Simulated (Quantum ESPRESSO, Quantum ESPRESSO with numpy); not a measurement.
# Carriers in AlP, part 5 of 5

How do electrons and holes move in AlP? Find the band edges, their curvature and the transport coefficients against doping.

Quantum ESPRESSO 7.5; DFT PBEsol, scalar-relativistic, plane waves, GBRV ultrasoft pseudopotentials.

So far. Step 6 (Bands along a path): The path shows an indirect gap of 1.45 eV (valence top at Γ, conduction bottom at X). The least direct gap is 3.13 eV. Step 7 (Effective masses): The refined gap is 1.449 eV, within a few meV of the value on the ground-state mesh. The valence top is threefold here, which spin–orbit coupling would split.

The structure was built from a prototype and need not be the compound's stable phase.

## (8) Transport from the interpolated bands

The bands are interpolated by star functions and summed on a fine mesh. With rigid bands and one relaxation time τ, the Seebeck coefficient is free of τ and the conductivities scale with it.

This step: DFT PBEsol, scalar-relativistic, plane waves, GBRV ultrasoft pseudopotentials (Quantum ESPRESSO with numpy post-processing).

This step gave:

* hole density-of-states mass at 300 K: 2.23 m_e, all valleys
* electron density-of-states mass at 300 K: 0.763 m_e, all valleys; rough where light
* gap used: 1.449 eV

Rigid bands, constant relaxation time; rows that the mesh does not resolve are left out; x, y and z agree. Transport, by row, the first 40 of 48 rows:

| T (K) | doping (cm^-3, + holes) | mu - E_VBM (eV) | S x (uV/K) | sigma/tau x (1/(Ω m s)) | kappa_e/tau x (W/(m K s)) | S² sigma/tau x (W/(m K² s)) | R_H, B along z (cm³/C) | Lorenz number (1e-8 V²/K²) | conductivity mass (m_e) | minority/majority carriers | mean S with tau ~ 1/DOS (uV/K) |
| --- | --- | --- | --- | --- | --- | --- | --- | --- | --- | --- | --- |
| 300 | -1.00e21 | 1.857 | -27.6 | 6.50e19 | 4.72e14 | 4.95e10 | -0.0047 | 2.42 | 0.434 | 5.20e-33 | -11.1 |
| 300 | -3.00e20 | 1.648 | -53.5 | 2.21e19 | 1.55e14 | 6.31e10 | -0.0182 | 2.34 | 0.383 | 5.80e-29 | -28.7 |
| 300 | -1.00e20 | 1.544 | -97.4 | 8.02e18 | 5.21e13 | 7.60e10 | -0.0568 | 2.17 | 0.351 | 9.50e-27 | -63.4 |
| 300 | -3.00e19 | 1.48 | -173.3 | 2.55e18 | 1.50e13 | 7.65e10 | -0.189 | 1.96 | 0.332 | 3.80e-25 | -130.1 |
| 300 | -1.00e19 | 1.442 | -258.5 | 8.65e17 | 4.86e12 | 5.78e10 | -0.568 | 1.87 | 0.326 | 5.10e-24 | -210.6 |
| 300 | -3.00e18 | 1.407 | -358.6 | 2.62e17 | 1.44e12 | 3.36e10 | -1.89 | 1.84 | 0.323 | 6.60e-23 | -308.8 |
| 300 | -1.00e18 | 1.377 | -452.2 | 8.74e16 | 4.78e11 | 1.79e10 | -5.67 | 1.83 | 0.323 | 6.20e-22 | -401.8 |
| 300 | -1.00e17 | 1.317 | -650.2 | 8.74e15 | 4.78e10 | 3.70e9 | -56.7 | 1.82 | 0.322 | 6.30e-20 | -599.5 |
| 300 | 1.00e17 | 0.174 | 805.4 | 5.31e15 | 2.57e10 | 3.45e9 | 57.5 | 1.61 | 0.53 | 6.30e-20 | 763.5 |
| 300 | 1.00e18 | 0.1144 | 607 | 5.31e16 | 2.57e11 | 1.96e10 | 5.74 | 1.61 | 0.53 | 6.30e-22 | 565.3 |
| 300 | 3.00e18 | 0.0858 | 512.4 | 1.59e17 | 7.72e11 | 4.19e10 | 1.91 | 1.61 | 0.53 | 6.90e-23 | 471.1 |
| 300 | 1.00e19 | 0.054 | 408.8 | 5.32e17 | 2.58e12 | 8.89e10 | 0.572 | 1.62 | 0.53 | 6.10e-24 | 368.8 |
| 300 | 3.00e19 | 0.0238 | 314.8 | 1.60e18 | 7.82e12 | 1.58e11 | 0.189 | 1.63 | 0.529 | 6.30e-25 | 277.8 |
| 300 | 1.00e20 | -0.0136 | 213.3 | 5.31e18 | 2.69e13 | 2.42e11 | 0.0553 | 1.69 | 0.53 | 4.40e-26 | 183.7 |
| 300 | 3.00e20 | -0.0599 | 126.5 | 1.55e19 | 8.83e13 | 2.48e11 | 0.0175 | 1.9 | 0.545 | 2.50e-27 | 102.8 |
| 300 | 1.00e21 | -0.1523 | 61.8 | 4.67e19 | 3.22e14 | 1.79e11 | 0.00481 | 2.29 | 0.603 | 2.10e-29 | 38.8 |
| 600 | -1.00e21 | 1.85 | -55.7 | 6.45e19 | 9.19e14 | 2.00e11 | -0.00464 | 2.37 | 0.437 | 7.30e-17 | -23.8 |
| 600 | -3.00e20 | 1.635 | -102.2 | 2.16e19 | 2.84e14 | 2.26e11 | -0.0179 | 2.19 | 0.39 | 1.50e-14 | -60.7 |
| 600 | -1.00e20 | 1.52 | -168.5 | 7.69e18 | 9.32e13 | 2.18e11 | -0.0558 | 2.02 | 0.367 | 4.30e-13 | -120.5 |
| 600 | -3.00e19 | 1.435 | -259.6 | 2.38e18 | 2.74e13 | 1.61e11 | -0.188 | 1.92 | 0.355 | 7.50e-12 | -207.7 |
| 600 | -1.00e19 | 1.371 | -350.3 | 8.03e17 | 9.07e12 | 9.85e10 | -0.564 | 1.88 | 0.351 | 7.70e-11 | -296.9 |
| 600 | -3.00e18 | 1.306 | -452.7 | 2.42e17 | 2.71e12 | 4.95e10 | -1.88 | 1.87 | 0.35 | 9.00e-10 | -398.6 |
| 600 | -1.00e18 | 1.248 | -546.9 | 8.07e16 | 9.03e11 | 2.41e10 | -5.65 | 1.86 | 0.349 | 8.20e-9 | -492.7 |
| 600 | -1.00e17 | 1.129 | -745.2 | 8.07e15 | 9.03e10 | 4.48e9 | -56.5 | 1.86 | 0.349 | 8.20e-7 | -690.9 |
| 600 | 1.00e17 | 0.4048 | 882.8 | 5.00e15 | 5.08e10 | 3.90e9 | 52.5 | 1.69 | 0.564 | 8.20e-7 | 845.8 |
| 600 | 1.00e18 | 0.2857 | 684.4 | 5.00e16 | 5.08e11 | 2.34e10 | 5.25 | 1.69 | 0.564 | 8.20e-9 | 647.4 |
| 600 | 3.00e18 | 0.2287 | 589.7 | 1.50e17 | 1.52e12 | 5.21e10 | 1.75 | 1.7 | 0.564 | 9.10e-10 | 552.8 |
| 600 | 1.00e19 | 0.166 | 486.1 | 5.00e17 | 5.09e12 | 1.18e11 | 0.524 | 1.7 | 0.564 | 8.10e-11 | 449.3 |
| 600 | 3.00e19 | 0.1078 | 391.9 | 1.50e18 | 1.53e13 | 2.30e11 | 0.174 | 1.71 | 0.565 | 8.80e-12 | 355.4 |
| 600 | 1.00e20 | 0.0408 | 289.7 | 4.96e18 | 5.19e13 | 4.16e11 | 0.0517 | 1.75 | 0.569 | 7.20e-13 | 254 |
| 600 | 3.00e20 | -0.0298 | 199.9 | 1.46e19 | 1.62e14 | 5.83e11 | 0.0168 | 1.85 | 0.58 | 6.20e-14 | 165.2 |
| 600 | 1.00e21 | -0.139 | 115.6 | 4.59e19 | 5.71e14 | 6.13e11 | 0.00477 | 2.08 | 0.614 | 2.20e-15 | 83.2 |
| 900 | -1.00e21 | 1.837 | -83.3 | 6.39e19 | 1.34e15 | 4.44e11 | -0.00455 | 2.33 | 0.441 | 2.40e-11 | -39.4 |
| 900 | -3.00e20 | 1.612 | -143.4 | 2.11e19 | 4.03e14 | 4.34e11 | -0.0174 | 2.12 | 0.401 | 1.50e-9 | -91.4 |
| 900 | -1.00e20 | 1.48 | -219.8 | 7.37e18 | 1.33e14 | 3.56e11 | -0.0543 | 2 | 0.383 | 2.40e-8 | -163.8 |
| 900 | -3.00e19 | 1.369 | -316 | 2.26e18 | 3.94e13 | 2.25e11 | -0.183 | 1.94 | 0.374 | 3.40e-7 | -258 |
| 900 | -1.00e19 | 1.278 | -408.3 | 7.58e17 | 1.31e13 | 1.26e11 | -0.551 | 1.92 | 0.372 | 3.30e-6 | -349.7 |
| 900 | -3.00e18 | 1.183 | -511.2 | 2.28e17 | 3.94e12 | 5.96e10 | -1.84 | 1.92 | 0.371 | 3.70e-5 | -452.4 |
| 900 | -1.00e18 | 1.097 | -605.2 | 7.61e16 | 1.37e12 | 2.79e10 | -5.52 | 2 | 0.371 | 3.40e-4 | -546.7 |
| 900 | -1.00e17 | 0.9207 | -762 | 8.01e15 | 7.00e11 | 4.65e9 | -50.8 | 9.71 | - | 0.032 | -734.5 |

Mean of the diagonal. Table of Seebeck coefficient by p-type doping:

| p-type doping (cm^-3) | 300 K (μV/K) | 600 K (μV/K) | 900 K (μV/K) |
| --- | --- | --- | --- |
| 1.0e17 | 805 | 883 | 833 |
| 1.0e18 | 607 | 684 | 734 |
| 3.0e18 | 512 | 590 | 640 |
| 1.0e19 | 409 | 486 | 537 |
| 3.0e19 | 315 | 392 | 443 |
| 1.0e20 | 213 | 290 | 340 |
| 3.0e20 | 126 | 200 | 249 |
| 1.0e21 | 61.8 | 116 | 157 |

Table of density of states by energy, zero at the valence-band maximum; read off at these points:

energy (eV), density of states (states/eV/cell) and a bar:
```
    -1.40       1.61 ##############################
    -1.36       1.63 ##############################
    -1.20       1.60 ##############################
    -1.00       1.52 ############################
    -0.80       1.56 #############################
    -0.60       0.93 #################
    -0.40       0.68 ############
    -0.20       0.46 ########
     0.00       0.02 
     0.20       0.00 
     0.40       0.00 
     0.60       0.00 
     0.80       0.00 
     1.00       0.00 
     1.20       0.00 
     1.40       0.00 
     1.60       0.08 ##
     1.80       0.14 ###
     2.00       0.23 ####
     2.20       0.33 ######
     2.40       0.45 ########
     2.60       0.61 ###########
     2.80       0.87 ################
     2.92       1.04 ###################
```

Settings: bands on 18×18×18 points, 1247 star functions (5 a point), sums on 108×108×108; no shift of the gap.

The thermal density-of-states mass of electrons, 0.76 mₑ, agrees with 0.74 mₑ from the curvature and the valley count.

## (9) Outcome

| Quantity | Value |
| --- | --- |
| gap | 1.449 eV, indirect |
| valence-band maximum | Γ |
| conduction-band minimum | X |
| electron masses (mₑ) | 0.243, 0.243, 0.779 |
| electron valleys | 3 |
| hole masses along [100], from the top branch down (mₑ) | 0.536, 0.536, 0.194 |
| hole masses along [111], from the top branch down (mₑ) | 1.39, 1.39, 0.134 |
| Seebeck coefficient at 300 K, n-type 1e19 cm⁻³ (x, y, z) | -258, -258, -258 µV/K |
| Seebeck coefficient at 300 K, p-type 1e19 cm⁻³ (x, y, z) | 409, 409, 409 µV/K |

**Reading.** AlP has an indirect gap of 1.45 eV at this level, from Γ to X, with conductivity masses of 0.32 mₑ (from the curvature) for electrons and 0.53 mₑ (thermal average) for holes. The conduction valley is strongly anisotropic: its heaviest mass is 3.2 times its lightest. The valence top is 3-fold degenerate, so holes have several branches whose masses depend on direction. At 1e20 cm⁻³ and 300 K the power factor over τ is larger for holes, by a factor of 3.2; equal relaxation times are assumed, which favours heavy bands. Between 1e17 and 1e18 cm⁻³ the Seebeck coefficient of holes falls by 198 µV/K, the (k/e) ln 10 = 198 µV/K a decade of a non-degenerate gas. Semilocal functionals usually give gaps that are too small, and light masses that are too light along with them. Without spin–orbit coupling the valence top is threefold; the coupling would split off one band and change the heavy-hole masses.

Measured cost of this study's runs, whether or not they are used above (Quantum ESPRESSO's pw.x, PBEsol, AlP, 2 atoms, cutoff 40 Ry), all on 4 MPI ranks of Intel Xeon 6975P-C (Granite Rapids), shared host:

| run | k-mesh | dense mesh | runs | wall time |
| --- | --- | --- | --- | --- |
| SCF | 6×6×6 | – | 1 | 2.1 s |
| cell relaxation | 8×8×8 | – | 1 | 6.4 s |
| SCF | 8×8×8 | – | 1 | 2.8 s |
| states at fixed density | 18×18×18 | 18×18×18 | 1 | 11 s |
| bands at fixed density | – | – | 2 | 3.7 to 5.8 s each |

Each time is that of one step. Some steps read the files of earlier runs, which need not all be listed here.

[Launcher and loader lines and one remark on files are left out of these logs.]

[Logs are printed without paths, hosts, clocks, repeated set-up lines and the standing remarks that a program may print on its own settings, such as how far it seeks lower states.]

[Hosts, paths, dates, database ids (printed as entryN), source tags and the programs' standing remarks are cut or masked in the printed files.]
